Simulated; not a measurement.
# Simulated STM of Rh(210), part 2 of 3

Aim: Tersoff-Hamann images and vacuum spectra of Rh(210).

Plane-wave DFT, r2SCAN, built-in PAW (the session's first sound run).

So far, work function, upper face (eV): step 2 (relaxation) 4.62.

**3. Band densities for the images**

This step: plane-wave DFT, r2SCAN, built-in PAW; Tersoff-Hamann images.

In the Tersoff-Hamann model the current follows the density of the states between the Fermi level and the bias, at the tip's place. That density is a faint tail, so the mesh is dense, empty bands are added and converged tightly, and narrow windows give the spectrum.

The input, input.yaml:

```yaml
crystal:
  lattice:
    - [3.8, 0.0, 0.0]
    - [-1.9, 4.24852916, 0.0]
    - [0.0, 0.0, 25.4970583145]
  atoms:
    - { symbol: Rh, position: [0.1, 0.2, 0.3333717912] }
    - { symbol: Rh, position: [0.8, 0.6, 0.3666974329] }
    - { symbol: Rh, position: [0.5, 0.0, 0.4000230747] }
    - { symbol: Rh, position: [0.2013798686, 0.4021266756, 0.4311839655] }
    - { symbol: Rh, position: [0.9024579044, 0.8045027539, 0.4653993809] }
    - { symbol: Rh, position: [0.6009115164, 0.2010702233, 0.4988517017] }
    - { symbol: Rh, position: [0.2979327074, 0.5950042109, 0.5309832208] }
    - { symbol: Rh, position: [-0.0013880193, -0.0037099192, 0.564536116] }
    - { symbol: Rh, position: [0.7028919158, 0.4042194798, 0.5998174112] }
    - { symbol: Rh, position: [0.4008504722, 0.8006671435, 0.6298928345] }
    - { symbol: Rh, position: [0.1008108471, 0.1998127886, 0.659542779] }
kpoints:
  mp_grid: { grid: [18, 14, 1] }
hamiltonian:
  xc: r2scan
scf:
  occupations: { method: fermi_dirac, width: 0.05 }
  convergence: { dr2_threshold: 1.0e-09 }
  n_extra_bands: 23
efield:
  axis: 3
  dipole_correction: true
  ramp_position: 0.97
  ramp_width: 0.06
output:
  band_densities:
    - { e_range: [-0.1, 0] }
    - { e_range: [-0.5, 0] }
    - { e_range: [-1.0, 0] }
    - { e_range: [0, 0.1] }
    - { e_range: [0, 0.5] }
    - { e_range: [0, 1.0] }
    - { e_range: [-2.0, -1.8] }
    - { e_range: [-1.8, -1.6] }
    - { e_range: [-1.6, -1.4] }
    - { e_range: [-1.4, -1.2] }
    - { e_range: [-1.2, -1.0] }
    - { e_range: [-1.0, -0.8] }
    - { e_range: [-0.8, -0.6] }
    - { e_range: [-0.6, -0.4] }
    - { e_range: [-0.4, -0.2] }
    - { e_range: [-0.2, 0.0] }
    - { e_range: [0.0, 0.2] }
    - { e_range: [0.2, 0.4] }
    - { e_range: [0.4, 0.6] }
    - { e_range: [0.6, 0.8] }
    - { e_range: [0.8, 1.0] }
    - { e_range: [1.0, 1.2] }
    - { e_range: [1.2, 1.4] }
    - { e_range: [1.4, 1.6] }
    - { e_range: [1.6, 1.8] }
    - { e_range: [1.8, 2.0] }
  band_residual_tolerance: 0.0001
  dos: { projected: true, e_range: [-5, 4] }
  write_potential: true
  write_density: true
  volumetric_format: npy
```

Started as:

```bash
$ dft run input.yaml --threads 4 --pin off --max-ram 12288MiB --backend cpu --events-out ev --progress --plain --runs-dir out
```

Numbers of over 12 decimals in the logs are rounded to 6 here.

Output:

```text
[...]
Crystal: 11 atoms, lattice volume = 411.635 Å³
Basis set: ecut = 500 eV, 10441 PW (Γ), exchange–correlation on 120×144×768 points (64 copies of the dense FFT grid, shifted against one another)
Bands: 117, of which v1, the nominal top of the filled ones, is band 94 counted from 1 (93 counted from 0)
Symmetry: 1 space group operations
[...]
k-points: 128 of 252 (time reversal used)
[...]
SCF iter   1: F=—  HF=-70562.199866 eV  |F-HF|=—  |Δ(HF+E_count)|=         —  Δρ=9.37e-3  dr2=6.38e-1  dr2_τ=1.07e-1  ethr=1.77e-3  p=-0.007 e·Å  D=-3.03e-3 V/Å  ΔV_dip=0.08 eV  dr2_dipole=3.35e-2  V_vac-E_F(+/−)=4.67/4.59 eV  ⟨swp⟩=8.1  Hψ=65073  notcnv=0  defer=593
[...]
SCF iter  17: F=-70562.318709 eV  HF=-70562.318709 eV  |F-HF|=8.73e-11  |Δ(HF+E_count)|=  2.91e-11  Δρ=4.82e-8  dr2=3.89e-11  dr2_τ=7.90e-13  ethr=1.00e-12  p=-0.006 e·Å  D=-2.64e-3 V/Å  ΔV_dip=0.07 eV  dr2_dipole=2.77e-14  V_vac-E_F(+/−)=4.63/4.56 eV  ⟨swp⟩=8.7  Hψ=29207  notcnv=0
SCF 1 converged in 17 iterations: F = -70562.318709 eV  dr2 = 3.89e-11
[...]
SCF converged after 17 iterations
an eigenvalue changed by more than its tolerance at an iteration that met the thresholds in force, so the SCF went on 2 times, its first undamped step at iteration 13: the last check found none over its tolerance
Free energy (F): -70562.318709 eV
[...]
Internal energy: -70562.175297 eV  (E = F + TS)
E sigma→0 (E₀):  -70562.247003 eV
Entropy (-TS):   -0.143412 eV (-13.037 meV/atom)
Fermi energy:    5.232974 eV
Dipole field:    D = -0.002639 V/Å  (p = -0.006003 e·Å, saw-weighted, corrected)
Work function:   Φ+ = 4.6300 eV   Φ− = 4.5627 eV
[...]
--- Band table (eV; the first three rows and the last of 128) ---
  k-point 0: bands = [... 90 lower, 4.7486, 5.0513, 5.1113, 5.2516, 5.3373, 5.6026, 5.6677, 5.7219, ... 19 higher]
  k-point 1: bands = [... 90 lower, 4.7666, 5.0278, 5.1580, 5.1588, 5.3831, 5.5801, 5.6170, 5.6254, ... 19 higher]
  k-point 2: bands = [... 90 lower, 4.8408, 5.0090, 5.0156, 5.2684, 5.4114, 5.4766, 5.5074, 5.5416, ... 19 higher]
  k-point 127: bands = [... 90 lower, 4.9226, 5.1594, 5.2870, 5.3199, 5.4304, 5.5673, 5.6286, 5.6863, ... 19 higher]
--- Band densities, each state counted as filled ---
  window                                       electrons  max residual (eV)  cut levels
  e_range: [-0.1, 0]                            1.650794             3.7e-6           0
  e_range: [-0.5, 0]                            8.880952             3.7e-6           0
  e_range: [-1, 0]                             17.119048             3.7e-6           0
  e_range: [0, 0.1]                             1.761905             5.3e-6           0
  e_range: [0, 0.5]                             9.087302             1.0e-5           0
  e_range: [0, 1]                              16.563492             4.8e-5           0
  e_range: [-2, -1.8]                           2.928571             2.7e-6           0
  e_range: [-1.8, -1.6]                         3.460317             2.7e-6           0
  e_range: [-1.6, -1.4]                         3.436508             2.7e-6           0
  e_range: [-1.4, -1.2]                         3.182540             2.7e-6           0
  e_range: [-1.2, -1]                           3.452381             2.7e-6           0
  e_range: [-1, -0.8]                           3.285714             2.7e-6           0
  e_range: [-0.8, -0.6]                         3.285714             2.7e-6           0
  e_range: [-0.6, -0.4]                         3.388889             2.7e-6           0
  e_range: [-0.4, -0.2]                         3.888889             2.7e-6           0
  e_range: [-0.2, 0]                            3.269841             3.7e-6           0
  e_range: [0, 0.2]                             3.674603             9.3e-6           0
  e_range: [0.2, 0.4]                           3.595238             9.6e-6           0
  e_range: [0.4, 0.6]                           4.087302             4.6e-5           0
  e_range: [0.6, 0.8]                           3.365079             4.6e-5           0
  e_range: [0.8, 1]                             1.841270             4.8e-5           0
  e_range: [1, 1.2]                             0.960317             2.8e-5           0
  e_range: [1.2, 1.4]                           0.666667             2.0e-5           0
  e_range: [1.4, 1.6]                           0.555556             3.2e-5           0
  e_range: [1.6, 1.8]                           0.539683             1.5e-5           0
  e_range: [1.8, 2]                             0.571429             1.5e-5           0
```

It took 24 min on 4 threads of Arm Neoverse N1, shared host; peak memory 7.8 GiB.

In the SCF lines HF is the Harris–Foulkes energy and dr2 the Hartree energy of the density residual, in eV; the loop may stop once dr2 is under the threshold and the program's other checks hold. Hψ counts applications of the Hamiltonian.

This step gave:

| Quantity | Value |
| --- | --- |
| energy at zero smearing | -70562.2470 eV |
| work function, upper face | 4.630 eV |
| work function, lower face | 4.563 eV |
| dipole along the normal | -0.006003 e·Å |
| decay constant at -0.1 V | 1.190 Å⁻¹ |
| decay constant at -0.5 V | 1.219 Å⁻¹ |
| decay constant at -1 V | 1.236 Å⁻¹ |
| decay constant at +0.1 V | 1.195 Å⁻¹ |
| decay constant at +0.5 V | 1.190 Å⁻¹ |
| decay constant at +1 V | 1.084 Å⁻¹ |
| step between the vacuum levels | 0.06726 eV |

Tip height over the top atom over a1 and a2. Constant current at the density 9.614e-06 e/Å^3, sample bias +0.5 V.

Ten even steps from '0' (3.84 Å) to '9' (4.14 Å):
```
666655554444443444444555556666
444444433333333333333444444444
333333322222222222222333333333
122222222222222222222211111111
111111222222222221111110000000
011122222222222221110000000000
112223333333333221110000000001
233344444444443322111000000112
444555666655554433221111112223
566677777766655443322222233445
777888888877665544333333444566
888999998887766554444444556677
999999999888776655544555667788
999999999887776655555566778889
999999998887766555555667778899
999999888777665555556667778889
888888777666555555555666777888
777777666555544444455566667777
```
Columns: a1 from 0 to 0.967; rows upwards: a2 from 0 to 0.944.

Tip height over the top atom over a1 and a2. Constant current at the density 3.689e-05 e/Å^3, sample bias +1 V.

Ten even steps from '0' (3.87 Å) to '9' (4.13 Å):
```
555555444333333333334444555555
444333332222222222223333344444
222222211111111111122222222222
111111111111111111111111111111
000001111111111111000000000000
000111111111111111000000000000
111222222222222211100000000000
223333444444333222111100001112
344555555555544333222111122233
556667777666655443332222333445
777788888777665554443334445566
888999998887766555444445556677
999999999888776655555556667788
999999999887776655555566778889
999999998877766555555667778899
999998887776665555555667778889
888887776665554444555566677788
777666655544444444444555666677
```
Columns: a1 from 0 to 0.967; rows upwards: a2 from 0 to 0.944.

Tip height over the top atom over a1 and a2. Constant current at the density 4.596e-04 e/Å^3, sample bias -0.5 V.

Ten even steps from '0' (2.10 Å) to '9' (2.74 Å):
```
888877776666555555666677788888
777766665555555555556666777777
665555555544444445555555666666
444444444444444444444444444444
333333333444433333333333322233
222233333333333332222111111111
122233333443333322111000000001
223334444444433322110000000011
344445555554444332211000011223
455566666665554433221111223344
666777777766655443333233344555
778888888777665554444444555667
888999888887766555444555667778
999999998887776655555566778889
999999998887766665566667788899
999999998887766666666777889999
999999988777666666666778889999
999988887766666566666777888999
```
Columns: a1 from 0 to 0.967; rows upwards: a2 from 0 to 0.944.

Tip height over the top atom over a1 and a2. Constant current at the density 1.971e-05 e/Å^3, sample bias -1 V.

Values in Å, 12 rows by 16 columns, each cell a mean:
```
4.04 4.04 4.03 4.02 4.02 4.01 4.00 4.00 4.00 4.01 4.01 4.02 4.03 4.04 4.04 4.04
4.00 4.00 3.99 3.99 3.98 3.98 3.98 3.98 3.98 3.98 3.99 3.99 4.00 4.00 4.00 4.00
3.94 3.95 3.95 3.95 3.95 3.95 3.95 3.95 3.95 3.95 3.95 3.94 3.94 3.94 3.94 3.94
3.91 3.92 3.93 3.93 3.94 3.94 3.94 3.93 3.93 3.92 3.92 3.91 3.91 3.91 3.91 3.91
3.91 3.92 3.93 3.94 3.94 3.94 3.94 3.93 3.92 3.91 3.90 3.89 3.89 3.89 3.89 3.90
3.94 3.95 3.96 3.97 3.97 3.96 3.96 3.95 3.93 3.92 3.91 3.90 3.90 3.90 3.91 3.92
3.99 4.00 4.00 4.01 4.01 4.00 3.99 3.98 3.96 3.95 3.94 3.93 3.93 3.94 3.96 3.97
4.03 4.04 4.04 4.04 4.04 4.03 4.02 4.00 3.99 3.98 3.97 3.97 3.97 3.99 4.00 4.01
4.07 4.08 4.08 4.07 4.07 4.06 4.04 4.03 4.01 4.01 4.01 4.01 4.02 4.03 4.05 4.06
4.09 4.09 4.09 4.09 4.08 4.06 4.05 4.04 4.03 4.03 4.03 4.03 4.04 4.06 4.07 4.08
4.10 4.10 4.09 4.08 4.07 4.06 4.05 4.04 4.03 4.03 4.04 4.05 4.06 4.07 4.08 4.09
4.08 4.08 4.07 4.06 4.05 4.04 4.03 4.03 4.03 4.03 4.03 4.04 4.06 4.07 4.07 4.08
```
Columns: a1 from 0 to 0.967; rows upwards: a2 from 0 to 0.944.

Density over a1 and a2. Constant height 4 Å over the top atom, sample bias -1 V.

Ten even steps from '0' (1.51 × 1e-5 e/Å³) to '9' (2.55 × 1e-5 e/Å³):
```
776666655554444444555566666777
555554444444333344444445555555
333333333333333333333333333333
222222222222222222222222222222
111111111111111111111111111111
000111111111111111000000000000
000111111111111110000000000000
011112222222211110000000000000
122223333332222111100000000111
333344444443332221111111111222
445555555554443332222222223334
666677766665544433333333344455
778888877766655544444444556667
899999988777665555555556667788
999999998877666655556666778899
999999988877666666666677788999
999998887776666555666677788899
888877776665555555556667778888
```
Columns: a1 from 0 to 0.967; rows upwards: a2 from 0 to 0.944.

Local density of states 4 A over the top atom against energy, zero at the Fermi level; values in e/(Å³ eV):

```
energy (eV)  mean over the cell  over Rh (atom 11)
      -1.90              2.7e-6             2.6e-6
      -1.70              4.7e-6             4.8e-6
      -1.50              7.0e-6             7.4e-6
      -1.30              4.8e-6             5.5e-6
      -1.10              5.5e-6             6.9e-6
      -0.90              8.4e-6             9.8e-6
      -0.70              1.8e-5             2.3e-5
      -0.50              2.6e-5             3.3e-5
      -0.30              2.3e-5             3.2e-5
      -0.10              2.2e-5             2.8e-5
      -0.05              2.3e-5             3.1e-5
       0.05              1.9e-5             2.6e-5
       0.10              2.1e-5             2.8e-5
       0.30              1.8e-5             2.7e-5
       0.50              2.6e-5             4.0e-5
       0.70              2.9e-5             4.4e-5
       0.90              9.0e-5             1.1e-4
       1.10              8.1e-5             9.8e-5
       1.30              6.8e-5             8.2e-5
       1.50              6.7e-5             8.4e-5
       1.70              4.9e-5             6.0e-5
       1.90              5.9e-5             7.4e-5
```

States from 0 to 0.1 eV. Planar mean of the window's density against height over the top atom:

| height over the top atom (Å) | planar mean of the window's density (e/Å³) |
| --- | --- |
| 1.50 | 7.8e-4 |
| 1.75 | 4.2e-4 |
| 2.00 | 2.3e-4 |
| 2.25 | 1.3e-4 |
| 2.50 | 7.0e-5 |
| 2.75 | 3.9e-5 |
| 3.00 | 2.1e-5 |
| 3.25 | 1.2e-5 |
| 3.50 | 6.4e-6 |
| 3.75 | 3.5e-6 |
| 4.00 | 1.9e-6 |
| 4.25 | 1.1e-6 |
| 4.50 | 5.9e-7 |
| 4.75 | 3.2e-7 |
| 5.00 | 1.8e-7 |
| 5.25 | 9.9e-8 |
| 5.50 | 5.4e-8 |
| 5.75 | 3.0e-8 |
| 6.00 | 1.7e-8 |
| 6.25 | 9.2e-9 |
| 6.50 | 5.1e-9 |
| 6.75 | 2.8e-9 |
| 7.00 | 1.6e-9 |

Projected DOS per atom over height of the atomic layer and energy from the Fermi level. Layers: Rh Rh Rh Rh Rh Rh Rh Rh Rh Rh Rh from below.

Values in states/eV, 22 rows by 11 columns, each cell a mean:
```
0.27 0.18 0.18 0.15 0.19 0.15 0.19 0.15 0.17 0.18 0.23
0.26 0.20 0.21 0.20 0.17 0.21 0.17 0.20 0.21 0.20 0.25
0.27 0.23 0.22 0.20 0.16 0.23 0.16 0.20 0.21 0.22 0.26
0.26 0.24 0.21 0.20 0.16 0.23 0.16 0.20 0.21 0.23 0.24
0.26 0.22 0.20 0.20 0.19 0.17 0.19 0.20 0.20 0.23 0.26
0.28 0.23 0.20 0.20 0.19 0.16 0.19 0.20 0.19 0.24 0.28
0.38 0.30 0.25 0.24 0.23 0.20 0.24 0.25 0.26 0.34 0.41
0.89 0.88 0.92 0.87 0.96 0.79 0.93 0.90 0.98 0.94 1.02
1.67 1.72 1.71 1.81 1.80 1.92 1.80 1.83 1.62 1.65 1.64
2.04 1.72 1.54 1.54 1.33 1.35 1.31 1.43 1.55 1.62 1.88
2.58 2.08 1.25 1.44 1.18 0.86 1.21 1.39 1.32 1.90 2.40
2.50 1.46 1.30 1.04 1.22 1.27 1.28 1.18 1.38 1.47 2.31
2.22 1.46 1.45 1.10 1.25 1.61 1.33 1.11 1.37 1.52 1.96
2.53 1.64 1.44 1.18 1.37 1.14 1.38 1.27 1.44 1.75 2.20
2.23 1.56 1.24 1.18 1.25 1.02 1.30 1.10 1.24 1.56 1.73
2.15 1.96 1.30 1.43 1.38 1.23 1.29 1.42 1.26 1.97 1.88
1.97 1.87 1.82 1.67 2.01 2.24 1.98 1.60 1.67 1.75 2.08
1.47 1.63 1.73 1.44 1.58 1.95 1.70 1.31 1.61 1.39 1.67
1.06 1.68 1.45 1.29 1.26 1.22 1.26 1.33 1.61 1.49 1.43
0.79 1.72 1.37 1.37 1.23 1.16 1.20 1.41 1.48 1.80 1.14
0.60 1.32 1.48 1.33 1.03 1.05 1.11 1.27 1.38 1.40 0.77
0.46 1.01 1.62 1.56 1.13 1.11 1.10 1.52 1.57 1.08 0.58
```
Columns: height of the atomic layer (Å) from 8.5 to 16.8 (not evenly spaced); rows upwards: energy from the Fermi level (eV) from -4.97 to 3.92.

Band density in the ca plane at fractional y = 0.200, with atoms of Rh within 0.2 Å of it.

Ten steps, logarithmic in the rise over the least value, from '0' (0.00 Å⁻³) to '9' (0.14 Å⁻³), each cell a mean:
```
00013577763013322112112332114677642100000000
00012344321122111245421112211234432100000000
00001222112333212467641023332112221000000000
00001111112454313678752134542111111000000000
00001111112444212577752124432112211000000000
00012333211232111356531112221123321000000000
00013466642112221123211222113556542100000000
00123688974124432101012343115888753100000000
00124689984135653100013554226999753100000000
00124689984124542100013454126999753100000000
```
Columns run along c (16.0 Å, from fractional 0.23 to 0.86 of the cell), rows up along a (3.8 Å). Atoms in or near the plane, at fractional coordinates: Rh at (0.33, 0.10), Rh at (0.50, 0.60), Rh at (0.66, 0.10).

Band density in the ca plane at fractional y = 0.200, with atoms of Rh within 0.2 Å of it.

Ten steps, logarithmic in the rise over the least value, from '0' (0.00 Å⁻³) to '9' (0.71 Å⁻³), each cell a mean:
```
00013578763112322112112332114677642100000000
00012344421122111245421112211344421000000000
00001222112333212467641123332122211000000000
00001111113454212578752124543111110000000000
00001111112444212567642123442111111000000000
00011233211232111356531112221233321000000000
00012466642112221133211222113566532100000000
00123689874123432111112343125888742100000000
00124689985125543100013454236999753100000000
00124689984124543100013454126899753100000000
```
Columns run along c (16.0 Å, from fractional 0.23 to 0.86 of the cell), rows up along a (3.8 Å). Atoms in or near the plane, at fractional coordinates: Rh at (0.33, 0.10), Rh at (0.50, 0.60), Rh at (0.66, 0.10).

Band density in the ca plane at fractional y = 0.200, with atoms of Rh within 0.2 Å of it.

Ten steps, logarithmic in the rise over the least value, from '0' (0.0 Å⁻³) to '9' (1.3 Å⁻³), each cell a mean:
```
00013578763112322122212332114677642100000000
00012345431122111356421122211344321000000000
00001222212343212478642123432122211000000000
00001111113454313678752134543111110000000000
00001121112444212578752124442111111000000000
00011233321232111367631112221233321000000000
00012467642112221234321222113566532100000000
00023689874123432111112343125788742100000000
00124789985224543200123454236999753100000000
00124689985224443110123443126899753100000000
```
Columns run along c (16.0 Å, from fractional 0.23 to 0.86 of the cell), rows up along a (3.8 Å). Atoms in or near the plane, at fractional coordinates: Rh at (0.33, 0.10), Rh at (0.50, 0.60), Rh at (0.66, 0.10).

By hand: a state at energy E under a flat barrier decays with κ = 0.512 √(barrier in eV) Å⁻¹. For the window at +0.1 V the mean barrier is 4.63 − (+0.05) = 4.58 eV, so κ = 1.10 Å⁻¹ for states at the zone centre; the fit gives 1.20 Å⁻¹. It is larger, as for states with momentum along the surface, which decay faster.

Over the biases and setpoints the corrugation runs from 0.22 to 0.76 Å.

[end of part 2 of 3]

[Logs are printed without paths, hosts, clocks, repeated set-up lines and the standing remarks that a program may print on its own settings, such as how far it seeks lower states.]

[Hosts, paths, dates, database ids (printed as entryN), source tags and the programs' standing remarks are cut or masked in the printed files.]
